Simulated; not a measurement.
Planning a GW calculation on BN (honeycomb monolayer).

The cell holds 2 atoms: 1 B and 1 N. Its edges and angles: a = 2.512 Å, b = 2.512 Å, c = 23.200 Å, α = 90.0°, β = 90.0°, γ = 120.0°. Vacuum lies along c.

```
B N
1.0
     2.51197    0.00000    0.00000
    -1.25598    2.17543    0.00000
     0.00000    0.00000   23.20000
B N
1 1
Cartesian
  0.0000 1.4503 11.6000
  1.2560 0.7251 11.6000
```

The structure was relaxed with PBE. The runs that relaxed it are not among those shown. PAW set soft_2, made with PBE.

Runs so far (start PBE, default PAW files, 12×12×1 mesh). Times are wall times on 1 × NVIDIA H100 80GB HBM3 (shared by 6 runs) with 3 threads of AMD EPYC 7R13 (Zen 3), shared host, good to a factor of about two.

```csv
bands summed,cutoff (eV),gap on the mesh (eV),time
58,33,6.100,23 s
158,66,6.311,34 s
336,110,6.584,54 s
```

**Question.** What should the next rung give, with 614 bands and screening to 165 eV, and where is the limit?

The error falls about as one over the bands when the cutoff rises with them. A line through the two highest rungs given predicts 6.693 eV; the run gave 6.762 eV, a miss of 0.069 eV, so the law fails here: the steps don't follow it yet. The two highest rungs put the limit near 6.978 eV, the pair below near 6.825 eV; neither can be trusted until a further rung is run.

Gaps are over the mesh's points; an edge off the mesh would be missed. Limits: not at the basis limit; coarse mesh for a sheet.

[Paths, hosts, dates, memory and timing lines, banners, echoed tables and standing remarks are left out of the program output.]

[Logs are printed without paths, hosts, clocks, repeated set-up lines and the standing remarks that a program may print on its own settings, such as how far it seeks lower states.]

[Runs of the session that timed out or met a known fault of the program may be left out.]

[Cells called generated may have been cut or substituted from an entry of the Crystallography Open Database or the Materials Project.]

[Hosts, paths, dates, database ids (printed as entryN), source tags and the programs' standing remarks are cut or masked in the printed files.]
